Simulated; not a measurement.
**Decaying states in the gap of CsKLiTlF6**

Aim: relax a made-up compound, CsKLiTlF6, and see how good a tunnel barrier it would be. It is built by putting Cs for part of the K in the K2LiTlF6 structure of space group Fm-3m, with the volume rescaled by atomic radii. The parent structure comes from the Materials Project.

Method: LDA DFT, plane waves, PAW files, in the first sound run; inputs show where later runs differ.

Report form: the programs' logs are mostly left out.

The structure was built from a prototype and need not be the compound's stable phase.

## 1. The structure

Symmetry: F-43m, No. 216, cubic system. Conventional cell: a = 8.795 Å, b = 8.795 Å, c = 8.795 Å, α = 90.00°, β = 90.00°, γ = 90.00°. Cs has 12 F at 3.11 Å nearest. K has 12 F at 3.11 Å nearest. Nearest to Li lie 6 F at 2.14 Å. Nearest to Tl lie 6 F at 2.26 Å. Nearest to F lie 1 Li at 2.14 Å and 1 Tl at 2.26 Å and 2 K at 3.11 Å and 2 Cs at 3.11 Å. It derives from K2LiTlF6. Cs for part of the K in the K2LiTlF6 structure of space group Fm-3m. Farther neighbours and most contacts between anions are not listed.

## 2. Relaxing the new crystal

The substituted atoms don't fit the parent's cell, so cell and atoms relax together. A small smearing keeps the run stable in case the gap closes on the way.

Contents of input.yaml:

```yaml
crystal:
  lattice:
    - [0.0, 4.397279839, 4.397279839]
    - [4.397279839, 0.0, 4.397279839]
    - [4.397279839, 4.397279839, 0.0]
  atoms:
    - { symbol: Cs, position: [0.75, 0.75, 0.75] }
    - { symbol: K, position: [0.25, 0.25, 0.25] }
    - { symbol: Li, position: [0.5, 0.5, 0.5] }
    - { symbol: Tl, position: [0.0, 0.0, 0.0] }
    - { symbol: F, position: [0.743275, 0.256725, 0.256725] }
    - { symbol: F, position: [0.256725, 0.256725, 0.743275] }
    - { symbol: F, position: [0.256725, 0.743275, 0.743275] }
    - { symbol: F, position: [0.256725, 0.743275, 0.256725] }
    - { symbol: F, position: [0.743275, 0.256725, 0.743275] }
    - { symbol: F, position: [0.743275, 0.743275, 0.256725] }
kpoints:
  mp_grid: { grid: [4, 4, 4] }
scf:
  occupations: { method: gaussian, width: 0.03 }
hamiltonian:
  xc: lda
output:
  forces: true
  stress: true
relax:
  f_tol: 0.02
  max_steps: 60
  cell: {}
```

Started as:

```bash
$ dft run input.yaml --threads 2 --pin off --max-ram 4096MiB --backend cpu --events-out ev --progress --plain --runs-dir out
```

Elapsed: 24 s, on 2 threads of Arm Neoverse V2, shared host; peak memory 0.43 GiB; 45 s of CPU time.

Relaxation path:

```csv
step,energy less that of the first step (eV),largest force component (eV/Å),pressure (GPa),volume (Å³)
1,0.0000,0.7729,-7.57,170.05
2,-0.5835,0.7631,2.66,147.41
3,-0.6644,0.0223,-0.88,150.37
4,-0.6812,0.0047,-0.07,148.07
5,-0.6819,0.0003,0.00,147.92
6*,-0.6379,0.0002,-0.64,147.92
7,-0.6493,0.0020,0.07,146.10
8,-0.6486,0.0002,0.00,146.26
9*,-0.6425,0.0001,-0.06,146.26
10,-0.6432,0.0001,0.00,146.10
11*,-0.6410,0.0001,-0.01,146.10
```

Relaxation steps marked * repeat the geometry before them on a plane-wave basis chosen anew for their cell, so energy and pressure can jump there.

Forces are held to the 24 operations that the run works with; a distortion that breaks them can't arise in this run.

```csv
"conventional cell, symmetrised",before,after,change
a (Å),8.795,8.361,-4.9 %
b (Å),8.795,8.361,-4.9 %
c (Å),8.795,8.361,-4.9 %
volume (Å³/atom),17.01,14.61,-14.1 %
```

Numbers from this step:

```
free energy  : -23120.0678 eV
Fermi energy : 4.892 eV
pressure     : -0.007265 GPa
```

The largest force component on a free atom ends at 8.9e-5 eV/Å.

## 3. The bulk crystal and its band edges

The energy window and the wavevectors of the next steps follow from the band edges, so these are searched first, off the mesh as well.

Contents of input.yaml:

```yaml
crystal:
  lattice:
    - [0.0, 4.1802972806, 4.1802972806]
    - [4.1802972806, 0.0, 4.1802972806]
    - [4.1802972806, 4.1802972806, 0.0]
  atoms:
    - { symbol: Cs, position: [0.75, 0.75, 0.75] }
    - { symbol: K, position: [0.25, 0.25, 0.25] }
    - { symbol: Li, position: [0.5, 0.5, 0.5] }
    - { symbol: Tl, position: [0.0, 0.0, 0.0] }
    - { symbol: F, position: [0.7424339106, 0.2575660894, 0.2575660894] }
    - { symbol: F, position: [0.2575660894, 0.2575660894, 0.7424339106] }
    - { symbol: F, position: [0.2575660894, 0.7424339106, 0.7424339106] }
    - { symbol: F, position: [0.2575660894, 0.7424339106, 0.2575660894] }
    - { symbol: F, position: [0.7424339106, 0.2575660894, 0.7424339106] }
    - { symbol: F, position: [0.7424339106, 0.7424339106, 0.2575660894] }
kpoints:
  mp_grid: { grid: [6, 6, 6] }
  band_path: { path: [VBM, CBM], npoints: 30 }
scf:
  occupations: { method: fixed }
hamiltonian:
  xc: lda
output:
  eigenvalues: true
  write_potential: true
  write_density: true
  volumetric_format: npy
  elf: true
```

Wall time 21 s (2 threads); peak memory 0.47 GiB; 41 s of CPU time.

Numbers from this step:

| Quantity | Value |
| --- | --- |
| free energy | -23120.0685 eV |
| Fermi energy | 3.069 eV |
| gap on the k-mesh | 3.646 eV |
| gap on path | 3.646 eV, by band count; negative where bands overlap |
| direct gap on path | 3.646 eV |
| edge places on path | 0.001566, 0.01566 1/A along the path |

The electronic bands at the labelled points (eV, zero at the Fermi level (highest filled level under fixed occupations); v1 is the highest filled band, c1 the lowest empty one):

```csv
point,v4,v3,v2,v1,c1
VBM,-0.05,-0.05,0.00,0.00,3.65
halfway,-0.05,-0.05,0.00,0.00,3.65
CBM,-0.05,-0.05,0.00,0.00,3.65
```

Valence density in the ac plane of the conventional cell at fractional y = 0.000, with atoms of Li and Tl and F within 0.2 Å of it. It is the smooth field of the valence electrons, not physical close to the nuclei.

Ten even steps from '0' (0 e/Å³) to '9' (12 e/Å³), each cell a mean:
```
53101562000320014720014
21000110000000001100001
00000000000000000000000
00000000000100000000000
31000000002641000000002
93000000003971000000017
62000000001420000000014
10000000000000000000001
00000000000000000000000
00000110001210000110000
30002651013541002740002
51003971013652004961003
10001320002331001320000
00000000000110000000000
00000000000000000000000
31000000000110000000002
93000000002751000000016
72000000003961000000015
10000000001320000000001
00000000000000000000000
10000000000000000000001
32000231000100002310013
63101793001530016930025
```
Columns run along a (8.4 Å), rows up along c (8.4 Å), edges of the conventional cell, whose origin can differ from the input's. Atoms in or near the plane, at fractional coordinates: Li at (0.50, 0.00), Li at (0.00, 0.50), Tl at (0.00, 0.00), Tl at (0.50, 0.50), F at (0.26, 0.00), F at (0.76, 0.50), F at (0.74, 0.00), F at (0.24, 0.50), F at (0.00, 0.26), F at (0.50, 0.76), F at (0.50, 0.24), F at (0.00, 0.74).

Electrostatic potential energy in the ac plane of the conventional cell at fractional y = 0.000, with atoms of Li and Tl and F within 0.2 Å of it. With pseudopotentials it is smooth inside the atoms' cores, unlike the true potential.

Ten even steps from '_' (-39 eV) to '@' (11 eV), each cell a mean:
```
____--%%++..__==@@%%++--==##@@##..__--%%**..__
__::**%%@@****%%@@@@%%**##%%@@@@##++%%@@##==..
++##%%@@@@@@@@@@@@@@@@@@@@@@@@@@@@@@@@@@%%##**
##%%@@@@@@@@@@@@@@@@%%**##@@@@@@@@@@@@@@@@@@%%
::++@@@@@@@@@@@@@@@@==__::##@@@@@@@@@@@@@@%%--
__::%%@@@@@@@@@@@@%%::____**@@@@@@@@@@@@@@++__
__==@@@@@@@@@@@@@@@@++..--%%@@@@@@@@@@@@@@##..
**%%@@@@@@@@@@@@@@@@%%##%%@@@@@@@@@@@@@@@@@@##
@@@@@@@@@@@@@@@@@@%%##****%%@@@@@@@@@@@@@@@@@@
##%%@@@@%%****@@%%**::__..==%%@@%%**##@@@@%%##
--++%%@@==__..**%%--______..**%%--__::##@@##==
::++%%%%::____==##::__..____**##..____**@@**--
++##@@@@**::--##%%==______::##%%++::==%%@@%%++
%%@@@@@@@@%%@@@@@@##==::--**%%@@@@%%@@@@@@@@%%
%%@@@@@@@@@@@@@@@@@@%%##%%%%@@@@@@@@@@@@@@@@@@
--**@@@@@@@@@@@@@@@@##==**@@@@@@@@@@@@@@@@%%==
__--@@@@@@@@@@@@@@@@--__..**@@@@@@@@@@@@@@**__
__--@@@@@@@@@@@@@@%%::____**@@@@@@@@@@@@@@**..
==##@@@@@@@@@@@@@@@@**::==%%@@@@@@@@@@@@@@@@++
##%%@@@@@@@@@@@@@@@@@@%%@@@@@@@@@@@@@@@@@@%%%%
--++##@@@@@@@@@@@@@@@@%%%%@@@@@@@@%%@@@@%%**--
____++%%##----**@@@@##++++%%@@%%==::++%%##::__
..__--##==____--%%%%++::--##@@**____::##++____
```
Columns run along a (8.4 Å; values clipped at the 3rd and 97th percentile), rows up along c (8.4 Å), edges of the conventional cell, whose origin can differ from the input's. Atoms in or near the plane, at fractional coordinates: Li at (0.50, 0.00), Li at (0.00, 0.50), Tl at (0.00, 0.00), Tl at (0.50, 0.50), F at (0.26, 0.00), F at (0.76, 0.50), F at (0.74, 0.00), F at (0.24, 0.50), F at (0.00, 0.26), F at (0.50, 0.76), F at (0.50, 0.24), F at (0.00, 0.74).

ELF in the ac plane of the conventional cell at fractional y = 0.000, with atoms of Li and Tl and F within 0.2 Å of it. It is the smooth field of the valence electrons, not physical close to the nuclei.

Ten even steps from '_' (0.01) to '@' (0.97), each cell a mean:
```
__..::::**####%%++__==%%##..--####**##==::::__
::::::..++##%%##--____....__..++##%%**--..::::
::::..__::==++--____::--::..__..==++--..__..::
==--::____________--**####++..____..____..--==
####++..________::**%%######==__________--**##
++##**::________::####++####==________..++%%**
##%%**..________..++######**--__________==####
##**--____________::======--..__________..++##
--::____--====::__..::::::..__..--====..__..--
..____--##%%##++..::::::::::..--**####++..__..
%%==..++%%####**::::..____::::==########::..##
@@++..**##******::::..____::::==##++####--..%%
++..__++##%%##**::::::....::::==####%%**::__==
..____::++****--....::::::::..::++##**--______
++==..__..::::____..::::::..____..::::____--++
####++..__________--******++::__________--##%%
**%%**::________::**##**####==__________++%%##
**##**::________::**%%**##%%==__________==####
****--__________..++####%%##--__________::++**
::::..____::::..__::++**++--____..::..____..::
::::....--****++..____....____--****++::..::::
..::::::**##%%##==__..++==__::**%%####--::::..
__..::::******##++..++@@%%..--####++##==::::__
```
Columns run along a (8.4 Å), rows up along c (8.4 Å), edges of the conventional cell, whose origin can differ from the input's. Atoms in or near the plane, at fractional coordinates: Li at (0.50, 0.00), Li at (0.00, 0.50), Tl at (0.00, 0.00), Tl at (0.50, 0.50), F at (0.26, 0.00), F at (0.76, 0.50), F at (0.74, 0.00), F at (0.24, 0.50), F at (0.00, 0.26), F at (0.50, 0.76), F at (0.50, 0.24), F at (0.00, 0.74).

The searched edges give 3.65 eV, as on the mesh.

## 4. Complex bands

This step: LDA DFT, plane waves, PAW files; complex bands by layer matching along the plane's normal.

The same crystal is laid in a cell whose first two vectors span the (111) plane (indices of the standard conventional cell, whose axes can be ordered otherwise than in the bulk input). At fixed energy and wavevector in the plane the solver finds all kz, real and complex. A few wavevectors are listed, (0, 0) and (0.5, 0) in units of the plane's reciprocal vectors; the slowest state needn't be among them.

Contents of input.yaml:

```yaml
crystal:
  lattice:
    - [5.911833109, 0.0, 0.0]
    - [2.955916554, 5.119797655, 0.0]
    - [0.0, 3.413198437, 4.82699152]
  atoms:
    - { symbol: Cs, position: [0.25, 0.5, 0.75] }
    - { symbol: K, position: [0.75, 0.5, 0.25] }
    - { symbol: Li, position: [0.5, 0.0, 0.5] }
    - { symbol: Tl, position: [0.0, 0.0, 0.0] }
    - { symbol: F, position: [0.7424339106, 0.0, 0.2575660894] }
    - { symbol: F, position: [0.7424339106, 0.5151321788, 0.7424339106] }
    - { symbol: F, position: [0.2575660894, 0.0, 0.7424339106] }
    - { symbol: F, position: [0.2575660894, 0.0, 0.2575660894] }
    - { symbol: F, position: [0.7424339106, 0.0, 0.7424339106] }
    - { symbol: F, position: [0.2575660894, 0.4848678212, 0.2575660894] }
kpoints:
  mp_grid: { grid: [6, 6, 6] }
scf:
  occupations: { method: fixed }
hamiltonian:
  xc: lda
output:
  eigenvalues: true
  transmission:
    leads: [[0, 0]]
    kpoints: [[0.0, 0.0], [0.5, 0.0]]
    e_range: [-1.0, 4.65]
    de: 0.09
```

The job ended after 62 s (2 threads; peak memory 0.88 GiB).

Numbers from this step:

- level to which the leads are filled: 1.823 eV from the Fermi level
- decay constant at the filling level, zone centre: 0.3674 Å⁻¹
- decay constant at the filling level, slowest listed point: 0.3674 Å⁻¹

K parallel (0, 0); values up to 1.5 1/Å, a degenerate pair printed once or twice; energies at which all values exceed this have no row. Table of Im kz of the slowest decaying states by energy, zero at the highest filled level on the SCF mesh:

```csv
energy (eV),decay 1 (Å⁻¹),decay 2 (Å⁻¹),decay 3 (Å⁻¹),decay 4 (Å⁻¹)
-1.00,0.364,0.638,0.658,1.27
-0.82,0.180,0.208,0.252,0.660
-0.55,0.272,0.334,0.420,0.689
-0.37,0.385,0.482,0.707,0.828
-0.10,0.423,0.439,0.507,0.647
-0.01,0.0754,0.0969,0.454,0.579
0.08,0.132,0.246,0.467,0.637
0.35,0.222,0.332,0.446,0.500
0.53,0.259,0.378,0.502,0.517
0.80,0.301,0.430,0.539,0.559
0.98,0.321,0.457,0.550,0.587
1.25,0.344,0.490,0.565,0.620
1.43,0.355,0.507,0.573,0.638
1.70,0.366,0.530,0.583,0.660
1.88,0.368,0.542,0.589,0.672
2.15,0.367,0.557,0.596,0.687
2.33,0.361,0.565,0.600,0.695
2.60,0.346,0.574,0.606,0.704
2.78,0.330,0.579,0.609,0.709
3.05,0.294,0.585,0.614,0.714
3.23,0.257,0.587,0.617,0.716
3.50,0.165,0.589,0.621,0.718
3.68,0.589,0.623,0.718,0.857
3.95,0.588,0.627,0.717,0.848
4.13,0.586,0.630,0.715,0.839
4.40,0.112,0.581,0.634,0.710
4.58,0.243,0.577,0.639,0.706
```

K parallel (0.5, 0); values up to 1.5 1/Å, a degenerate pair printed once or twice; energies at which all values exceed this have no row. Im kz of the slowest decaying states against energy, zero at the highest filled level on the SCF mesh:

```csv
energy (eV),decay 1 (Å⁻¹),decay 2 (Å⁻¹),decay 3 (Å⁻¹),decay 4 (Å⁻¹)
-1.00,0.106,0.320,0.351,0.532
-0.82,0.102,0.247,0.502,0.632
-0.55,0.137,0.279,0.346,0.432
-0.37,0.0551,0.272,0.499,0.568
-0.10,0.159,0.289,0.309,0.457
-0.01,0.0898,0.223,0.329,0.349
0.08,0.171,0.223,0.362,0.363
0.35,0.288,0.389,0.435,0.467
0.53,0.336,0.453,0.472,0.514
0.80,0.390,0.517,0.525,0.570
0.98,0.418,0.542,0.564,0.592
1.25,0.453,0.574,0.613,0.620
1.43,0.472,0.592,0.635,0.636
1.70,0.496,0.616,0.650,0.655
1.88,0.510,0.630,0.657,0.666
2.15,0.526,0.648,0.664,0.680
2.33,0.535,0.658,0.668,0.688
2.60,0.544,0.648,0.672,0.693
2.78,0.546,0.632,0.681,0.703
3.05,0.539,0.617,0.691,0.710
3.23,0.526,0.611,0.697,0.713
3.50,0.491,0.608,0.705,0.717
3.68,0.457,0.607,0.709,0.718
3.95,0.381,0.607,0.715,0.719
4.13,0.302,0.606,0.718,0.719
4.40,0.605,0.718,0.722,0.775
4.58,0.603,0.716,0.724,0.779
```

At the listed wavevectors the last open channel is at -0.01 eV and the next at +3.68 eV on the grid. At +1.79 eV, the grid energy nearest the filling level (the middle of the gap on the SCF mesh), the slowest state at the listed wavevectors decays with κ = 0.367 Å⁻¹, its amplitude falling by e over 2.7 Å. Through 1 nm of this crystal that state's transmission falls by exp(−2 × 0.367 Å⁻¹ × 10 Å) = 6.4e-4.

## 5. Decay over the two-dimensional zone

The listed points could miss the slowest state, so one energy near mid-gap is solved on a mesh of 8×8.

input.yaml: that of step 4 with these lines changed.

```diff
@@ -24,6 +24,2 @@
   eigenvalues: true
-  transmission:
-    leads: [[0, 0]]
-    kpoints: [[0.0, 0.0], [0.5, 0.0]]
-    e_range: [-1.0, 4.65]
-    de: 0.09
+  transmission: { leads: [[0, 0]], kmesh: [8, 8], e_range: [1.82, 1.83], de: 0.05 }
```

Elapsed: 22 s, on 2 threads; peak memory 0.91 GiB; 42 s of CPU time.

This step gave:

```
least decay constant on the mesh : 0.3679 Å⁻¹
```

Slowest decay constant (1/Å; 0 where a channel is open) over k1 and k2. At 1.8200 eV from the Fermi level.

Ten even steps from '_' (0.368) to '@' (0.596):
```
%%@@@@%%++****++
%%@@%%**==--==**
%%%%**--....--**
**++==..__..==++
%%**--....--**%%
%%**==--==**%%@@
%%++****++%%@@@@
**%%%%%%**%%%%%%
```
Columns: k1 (b1) from -0.5 to 0.375; rows upwards: k2 (b2) from -0.5 to 0.375.

The least value on the mesh is 0.368 Å⁻¹ at +1.82 eV. At that energy the listed points give about 0.368 Å⁻¹ by interpolation, so the mesh holds no clearly slower state.

## 6. Band edges at another level

This step: PBE DFT, plane waves, PAW files.

The edges again with PBE, at the same atoms.

Contents of input.yaml:

```yaml
crystal:
  lattice:
    - [0.0, 4.1802972806, 4.1802972806]
    - [4.1802972806, 0.0, 4.1802972806]
    - [4.1802972806, 4.1802972806, 0.0]
  atoms:
    - { symbol: Cs, position: [0.75, 0.75, 0.75] }
    - { symbol: K, position: [0.25, 0.25, 0.25] }
    - { symbol: Li, position: [0.5, 0.5, 0.5] }
    - { symbol: Tl, position: [0.0, 0.0, 0.0] }
    - { symbol: F, position: [0.7424339106, 0.2575660894, 0.2575660894] }
    - { symbol: F, position: [0.2575660894, 0.2575660894, 0.7424339106] }
    - { symbol: F, position: [0.2575660894, 0.7424339106, 0.7424339106] }
    - { symbol: F, position: [0.2575660894, 0.7424339106, 0.2575660894] }
    - { symbol: F, position: [0.7424339106, 0.2575660894, 0.7424339106] }
    - { symbol: F, position: [0.7424339106, 0.7424339106, 0.2575660894] }
kpoints:
  mp_grid: { grid: [6, 6, 6] }
  band_path: { path: [VBM, CBM], npoints: 30 }
scf:
  occupations: { method: fixed }
hamiltonian:
  xc: pbe
output:
  eigenvalues: true
```

Elapsed: 19 s, on 2 threads; peak memory 0.44 GiB.

Numbers from this step:

```
free energy         : -23714.9190 eV
Fermi energy        : 3.503 eV
gap on the k-mesh   : 3.820 eV
gap on path         : 3.820 eV, by band count; negative where bands overlap
direct gap on path  : 3.820 eV
edge places on path : 0.001044, 0.01566 1/A along the path
```

(Continued in part 2 of 2.)

[Logs are printed without paths, hosts, clocks, repeated set-up lines and the standing remarks that a program may print on its own settings, such as how far it seeks lower states.]

[Hosts, paths, dates, database ids (printed as entryN), source tags and the programs' standing remarks are cut or masked in the printed files.]
